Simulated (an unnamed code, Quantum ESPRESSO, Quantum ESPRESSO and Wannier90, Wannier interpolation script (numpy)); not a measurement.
**Berry curvature and Hall response of 1 ML V on Re(0001), fcc site, 1 substrate layers**

Aim: the intrinsic anomalous Hall and Nernst conductivities of 1 ML V on Re(0001), fcc site, 1 substrate layers, and how far they are converged.

Program: Quantum ESPRESSO and Wannier90. Level of theory: PBE, plane waves, spinors with spin–orbit coupling; Wannier interpolation. Results are calculated unless marked as measured.

## (1) Set-up

The cell holds 2 atoms: 1 Re and 1 V. Its edges and angles: a = 2.761 Å, b = 2.761 Å, c = 16.205 Å, α = 90.0°, β = 90.0°, γ = 120.0°. pseudomorphic film on a typed substrate lattice, hard-sphere layer spacings, unrelaxed, 14 A of vacuum. Vacuum lies along c.

 

## (2) Self-consistent run

Anomalous and spin Hall currents need spin–orbit coupling here, so the states are spinors from the start. The run fixes the density and the energy scale for the windows of the Wannier step. With the coupling on, the direction of the moments lowers the symmetry and decides which components may be finite.

Starting order: parallel moments, majority spin along (0.00, 0.00, 1.00).

The input, scf.in:

```
&control
  calculation = 'scf', prefix = 'w', outdir = './tmp', pseudo_dir = './pseudo'
/
&system
  ibrav = 0, nat = 2, ntyp = 2
  ecutwfc = 71
  occupations = 'smearing', smearing = 'fd', degauss = 0.003675
  nbnd = 55
  noncolin = .true., lspinorb = .true.
  starting_magnetization(1) = 0.100, angle1(1) = 0.0000, angle2(1) = 0.0000
  starting_magnetization(2) = 0.173, angle1(2) = 0.0000, angle2(2) = 0.0000
/
&electrons
  conv_thr = 1e-09, mixing_beta = 0.4, mixing_mode = 'plain', electron_maxstep = 100
/
CELL_PARAMETERS angstrom
 2.76080000 0.00000000 0.00000000
 -1.38040000 2.39092300 0.00000000
 0.00000000 0.00000000 16.20451900
ATOMIC_SPECIES
 Re 1.0 Re.upf
 V 1.0 V.upf
ATOMIC_POSITIONS crystal
 Re 0.00000000 0.00000000 0.43197800
 V 0.66666700 0.33333300 0.56802200
K_POINTS automatic
 9 9 1 0 0 0
```

Started as:

```console
OMP_NUM_THREADS=1 mpirun -n 2 pw.x -nk 2 -in scf.in > scf.out
```

What it wrote:

```text
[excerpt: banner, timings and solver notes left out]
Program PWSCF v.7.5 starts
     bravais-lattice index     =            0
     lattice parameter (alat)  =       5.2172  a.u.
     unit-cell volume          =     721.8273 (a.u.)^3
     number of atoms/cell      =            2
     number of atomic types    =            2
     number of electrons       =        28.00
     number of Kohn-Sham states=           55
     kinetic-energy cutoff     =      71.0000  Ry
     charge density cutoff     =     284.0000  Ry
     scf convergence threshold =      1.0E-09
     mixing beta               =       0.4000
     number of iterations used =            8  plain     mixing
     Exchange-correlation= PBE
                           (   1   4   3   4   0   0   0)
     Noncollinear calculation with spin-orbit
     celldm(1)=   5.217156  celldm(2)=   0.000000  celldm(3)=   0.000000
     celldm(4)=   0.000000  celldm(5)=   0.000000  celldm(6)=   0.000000
     crystal axes: (cart. coord. in units of alat)
               a(1) = (   1.000000   0.000000   0.000000 )
               a(2) = (  -0.500000   0.866025   0.000000 )
               a(3) = (   0.000000   0.000000   5.869501 )
     reciprocal axes: (cart. coord. in units 2 pi/alat)
               b(1) = (  1.000000  0.577350 -0.000000 )
[... cut ...]
     estimated scf accuracy    <       0.00000003 Ry
     total magnetization       =     0.00    -0.00     1.95 Bohr mag/cell
     absolute magnetization    =     1.98 Bohr mag/cell
     iteration # 78     ecut=    71.00 Ry     beta= 0.40
     total energy              =    -321.34113420 Ry
     estimated scf accuracy    <       0.00000003 Ry
     total magnetization       =    -0.00     0.00     1.95 Bohr mag/cell
     absolute magnetization    =     1.98 Bohr mag/cell
     iteration # 79     ecut=    71.00 Ry     beta= 0.40
     total energy              =    -321.34113420 Ry
     estimated scf accuracy    <       0.00000003 Ry
     total magnetization       =     0.00     0.00     1.95 Bohr mag/cell
     absolute magnetization    =     1.98 Bohr mag/cell
     iteration # 80     ecut=    71.00 Ry     beta= 0.40
     total energy              =    -321.34113407 Ry
     estimated scf accuracy    <       0.00000003 Ry
     total magnetization       =    -0.00     0.00     1.95 Bohr mag/cell
     absolute magnetization    =     1.98 Bohr mag/cell
     iteration # 81     ecut=    71.00 Ry     beta= 0.40
     total energy              =    -321.34113462 Ry
     estimated scf accuracy    <       0.00000003 Ry
     total magnetization       =     0.00     0.00     1.95 Bohr mag/cell
     absolute magnetization    =     1.98 Bohr mag/cell
     iteration # 82     ecut=    71.00 Ry     beta= 0.40
     iteration # 82     ecut=    71.00 Ry     beta= 0.40
```

Wall time 19 min (2 MPI ranks of Arm Neoverse V2, shared host).

The run was cut off at its time limit.

## (3) Summary of results

* Hall conductivities: none obtained

**Reading.** The self-consistent run was stopped at its time limit, so no Wannier model was built.

[Logs and program files are shortened in this print: banners, set-up blocks, solver, clock and traceback lines can be left out without a mark of their own.]

[Logs are printed without paths, hosts, clocks, repeated set-up lines and the standing remarks that a program may print on its own settings, such as how far it seeks lower states.]

[Hosts, paths, dates, database ids (printed as entryN), source tags and the programs' standing remarks are cut or masked in the printed files.]

[Where a cell is said to come from a database of computed structures, the database is the Materials Project.]

[Lattice constants of own cells that a recipe calls measured were typed without a cited source.]
